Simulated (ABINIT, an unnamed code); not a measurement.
# TlH3 (Pm-3m): zone-centre phonons

Wanted: the vibrations of TlH3 (Pm-3m) at Γ, by two programs.

Program: ABINIT 10.8.3. Level of theory: DFT LDA, scalar-relativistic, plane waves, HGH norm-conserving pseudopotentials. Results are calculated unless marked as measured.

The structure was built from a prototype and need not be the compound's stable phase.

### 1. Set-up

Symmetry: Pm-3m, No. 221, cubic system. The conventional cell has a = 3.860 Å, b = 3.860 Å, c = 3.860 Å, α = 90.00°, β = 90.00°, γ = 90.00°. Nearest to Tl lie 6 H at 1.93 Å. H has 2 Tl at 1.93 Å nearest. Farther neighbours are not listed.

### 2. Relaxing the cell and atoms

Frequencies change by per cents with a per cent of volume, so the structure is first brought to rest at this level of theory.

The starting cell comes from a relaxation made beforehand in the unnamed code (LDA, PseudoDojo NC).

The input, relax.abi:

```
# relaxation
ionmov 2
optcell 2
dilatmx 1.08
ntime 40
tolmxf 1.0d-05
tolvrs 1.0d-14
prtwf 0
prtden 0
chksymtnons 0

# basis, mesh and filling
ecut 35.0
ecutsm 0.5
ixc 7
ngkpt 8 8 8
nshiftk 1
shiftk 0.0 0.0 0.0
istwfk *1
occopt 7
tsmear 0.01
nband 8
nstep 100
diemac 1000000.0
prtebands 0
prtgsr 0

# cell and atoms
acell 7.294327651 7.294327651 7.294327651
rprim 
    1.0 0.0 0.0
    0.0 1.0 0.0
    0.0 0.0 1.0
ntypat 2
znucl 81 1
natom 4
typat 1 2 2 2
xred 
    0.0 0.0 0.0
    0.5 0.0 0.0
    0.0 0.5 0.0
    0.0 0.0 0.5
pp_dirpath "./pseudo"
pseudos "Tl.hgh, H.hgh"
```

Started as:

```sh
OMP_NUM_THREADS=1 mpirun -n 2 abinit relax.abi > relax.log
```

Numbers of over 12 decimals in the logs are rounded to 6 here.

relax.abo, the main output file:

```text
[banners, grids, parts of the stress and lines that vanish by symmetry left out]
- input  file    -> relax.abi
- output file    -> relax.abo
- root for input  files -> relaxi
[...]
Symmetries : space group Pm -3 m (#221); Bravais cP (primitive cubic)
[...]
mpw =        4945          nfft =       91125          nkpt =          35
[...]
== DATASET  1 ==================================================================
[...]
cutoff_energies: {ecut:  35.0, pawecutdg:  -1.0, }
[...]
Exchange-correlation functional for the present dataset will be:
  LDA: Perdew-Wang 92 LSD fit to Ceperley-Alder data - ixc=7
[...]
ETOT  1  -3.817425    -3.817E+00 2.050E-02 7.595E+01
 ETOT  2  -3.826099    -8.673E-03 1.641E-03 1.385E+01
 ETOT  3  -3.826676    -5.778E-04 3.092E-04 7.002E-01
 ETOT  4  -3.826699    -2.261E-05 8.109E-05 6.833E-02
 ETOT  5  -3.826700    -1.233E-06 1.250E-05 1.771E-03
[...]
At SCF step   11       vres2   =  1.68E-16 < tolvrs=  1.00E-14 =>converged.
[...]
sigma(1 1)=  1.31874694E-04  sigma(3 2)=  0.00000000E+00
  sigma(2 2)=  1.31874694E-04  sigma(3 1)=  0.00000000E+00
  sigma(3 3)=  1.31874694E-04  sigma(2 1)=  0.00000000E+00
[...]
convergence: {deltae:  2.087E-14, res2:  1.685E-16, residm:  3.060E-09, diffor: null, }
etotal    :  -3.82670021E+00
[...]
ETOT  1  -3.827245    -3.827E+00 2.279E-02 3.030E-01
[...]
At SCF step    9       vres2   =  3.90E-16 < tolvrs=  1.00E-14 =>converged.
[...]
sigma(1 1)=  1.18253382E-04  sigma(3 2)=  0.00000000E+00
  sigma(2 2)=  1.18253382E-04  sigma(3 1)=  0.00000000E+00
  sigma(3 3)=  1.18253382E-04  sigma(2 1)=  0.00000000E+00
[...]
convergence: {deltae:  7.461E-14, res2:  3.903E-16, residm:  9.844E-12, diffor: null, }
etotal    :  -3.82727442E+00
[...]
ETOT  1  -3.827563    -3.828E+00 6.484E-04 1.812E+01
[...]
At SCF step   10       vres2   =  4.71E-16 < tolvrs=  1.00E-14 =>converged.
[...]
sigma(1 1)= -1.51959676E-05  sigma(3 2)=  0.00000000E+00
  sigma(2 2)= -1.51959676E-05  sigma(3 1)=  0.00000000E+00
  sigma(3 3)= -1.51959676E-05  sigma(2 1)=  0.00000000E+00
[...]
convergence: {deltae: -4.210E-13, res2:  4.715E-16, residm:  3.603E-13, diffor: null, }
etotal    :  -3.82922420E+00
[...]
ETOT  1  -3.829228    -3.829E+00 4.576E-08 2.202E-01
[...]
At SCF step    9       vres2   =  6.09E-16 < tolvrs=  1.00E-14 =>converged.
[...]
sigma(1 1)=  6.84970064E-07  sigma(3 2)=  0.00000000E+00
  sigma(2 2)=  6.84970064E-07  sigma(3 1)=  0.00000000E+00
  sigma(3 3)=  6.84970064E-07  sigma(2 1)=  0.00000000E+00
[...]
convergence: {deltae: -2.518E-13, res2:  6.093E-16, residm:  2.301E-12, diffor: null, }
etotal    :  -3.82924896E+00
[...]
ETOT  1  -3.829249    -3.829E+00 2.147E-09 4.130E-04
[...]
ETOT  7  -3.829249     4.796E-14 1.333E-13 1.340E-14
 ETOT  8  -3.829249    -2.931E-14 2.483E-13 6.920E-17
 At SCF step    8       vres2   =  6.92E-17 < tolvrs=  1.00E-14 =>converged.
[...]
sigma(1 1)=  5.74034587E-08  sigma(3 2)=  0.00000000E+00
  sigma(2 2)=  5.74034587E-08  sigma(3 1)=  0.00000000E+00
  sigma(3 3)=  5.74034587E-08  sigma(2 1)=  0.00000000E+00
[...]
convergence: {deltae: -2.931E-14, res2:  6.920E-17, residm:  2.483E-13, diffor: null, }
etotal    :  -3.82924901E+00
[...]
At Broyd/MD step   5, gradients are converged :
[...]
sigma(1 1)=  5.74034587E-08  sigma(3 2)=  0.00000000E+00
  sigma(2 2)=  5.74034587E-08  sigma(3 1)=  0.00000000E+00
  sigma(3 3)=  5.74034587E-08  sigma(2 1)=  0.00000000E+00
[...]
- sigma(1 1)=  1.68886806E-03  sigma(3 2)=  0.00000000E+00
- sigma(2 2)=  1.68886806E-03  sigma(3 1)=  0.00000000E+00
- sigma(3 3)=  1.68886806E-03  sigma(2 1)=  0.00000000E+00
[...]
fcart     -0.0000000000E+00 -0.0000000000E+00 -0.0000000000E+00
           strten      5.7403458655E-08  5.7403458655E-08  5.7403458655E-08
================================================================================

[key lines of the parts left out:]
pressure_GPa:  -1.6889E-03
Total energy (etotal) [Ha]= -3.82924901428908E+00
```

Elapsed: 48 s, on 2 MPI ranks of Intel Xeon 6975P-C (Granite Rapids), shared host; 97 s of CPU time.

Relaxation path:

```csv
step,energy less that of the first step (eV),largest force (eV/Å),volume (Å³)
1,0.0000,0.0000,57.51
2,-0.0156,0.0000,56.83
3,-0.0687,0.0000,51.72
4,-0.0694,0.0000,52.24
5,-0.0694,0.0000,52.22
```

```csv
"conventional cell, symmetrised",before,after,change
a (Å),3.860,3.738,-3.2 %
b (Å),3.860,3.738,-3.2 %
c (Å),3.860,3.738,-3.2 %
volume (Å³/atom),14.38,13.06,-9.2 %
```

This step gave:

```
volume per atom   : 13.06 Å³
pressure          : -0.001689 GPa
gap on the k-mesh : 0 eV
```

The volume changes by -9.2 % from the cell with which this run began.

### 3. Self-consistent run for the response

First-order wavefunctions inherit every error of the ground state, hence the very tight tolvrs. ecutsm is kept as in the relaxation, so that the cell stays at rest. Occupations are smeared.

The input, gs.abi:

```
# ground state
tolvrs 1.0d-16
prtden 1
prtwf 1

# basis, mesh and filling
ecut 35.0
ecutsm 0.5
ixc 7
ngkpt 8 8 8
nshiftk 1
shiftk 0.0 0.0 0.0
istwfk *1
occopt 7
tsmear 0.01
nband 8
nstep 100
diemac 1000000.0
prtebands 0
prtgsr 0

# cell and atoms
acell 7.063429044 7.063429044 7.063429044
rprim 
    1.0 0.0 0.0
    0.0 1.0 0.0
    0.0 0.0 1.0
ntypat 2
znucl 81 1
natom 4
typat 1 2 2 2
xred 
    0.0 0.0 0.0
    0.5 0.0 0.0
    0.0 0.5 0.0
    0.0 0.0 0.5
pp_dirpath "./pseudo"
pseudos "Tl.hgh, H.hgh"
```

Started as:

```sh
OMP_NUM_THREADS=1 mpirun -n 2 abinit gs.abi > gs.log
```

gs.abo, the main output file:

```text
[banners, grids, parts of the stress and lines that vanish by symmetry left out]
- input  file    -> gs.abi
- output file    -> gs.abo
- root for input  files -> gsi
[...]
Symmetries : space group Pm -3 m (#221); Bravais cP (primitive cubic)
[...]
mpw =        3514          nfft =       64000          nkpt =          35
[...]
== DATASET  1 ==================================================================
[...]
cutoff_energies: {ecut:  35.0, pawecutdg:  -1.0, }
[...]
Exchange-correlation functional for the present dataset will be:
  LDA: Perdew-Wang 92 LSD fit to Ceperley-Alder data - ixc=7
[...]
ETOT  1  -3.821240    -3.821E+00 2.450E-02 5.790E+01
 ETOT  2  -3.828673    -7.433E-03 2.408E-04 1.008E+01
 ETOT  3  -3.829219    -5.461E-04 1.432E-04 6.227E-01
 ETOT  4  -3.829248    -2.903E-05 2.545E-04 3.851E-02
 ETOT  5  -3.829249    -8.989E-07 3.278E-05 8.425E-04
[...]
ETOT 10  -3.829249    -1.350E-13 2.060E-07 2.613E-15
 ETOT 11  -3.829249    -1.998E-13 1.972E-08 1.091E-17
 At SCF step   11       vres2   =  1.09E-17 < tolvrs=  1.00E-16 =>converged.
[...]
sigma(1 1)=  5.73919734E-08  sigma(3 2)=  0.00000000E+00
  sigma(2 2)=  5.73919734E-08  sigma(3 1)=  0.00000000E+00
  sigma(3 3)=  5.73919734E-08  sigma(2 1)=  0.00000000E+00
[...]
convergence: {deltae: -1.998E-13, res2:  1.091E-17, residm:  1.972E-08, diffor: null, }
etotal    :  -3.82924901E+00
[...]
sigma(1 1)=  5.73919734E-08  sigma(3 2)=  0.00000000E+00
  sigma(2 2)=  5.73919734E-08  sigma(3 1)=  0.00000000E+00
  sigma(3 3)=  5.73919734E-08  sigma(2 1)=  0.00000000E+00
[...]
- sigma(1 1)=  1.68853015E-03  sigma(3 2)=  0.00000000E+00
- sigma(2 2)=  1.68853015E-03  sigma(3 1)=  0.00000000E+00
- sigma(3 3)=  1.68853015E-03  sigma(2 1)=  0.00000000E+00
[...]
fcart     -0.0000000000E+00 -0.0000000000E+00 -0.0000000000E+00
           strten      5.7391973404E-08  5.7391973404E-08  5.7391973404E-08
================================================================================

[key lines of the parts left out:]
pressure_GPa:  -1.6885E-03
```

Run time: 8.3 s. Hardware: 2 MPI ranks.

The cell stands at -0.0017 GPa, close enough for phonons.

(Part 1 of 4 ends here.)

[Host names and launcher messages were left out of these logs when they were recorded.]

[Logs are printed without paths, hosts, clocks, repeated set-up lines and the standing remarks that a program may print on its own settings, such as how far it seeks lower states.]

[Hosts, paths, dates, database ids (printed as entryN), source tags and the programs' standing remarks are cut or masked in the printed files.]
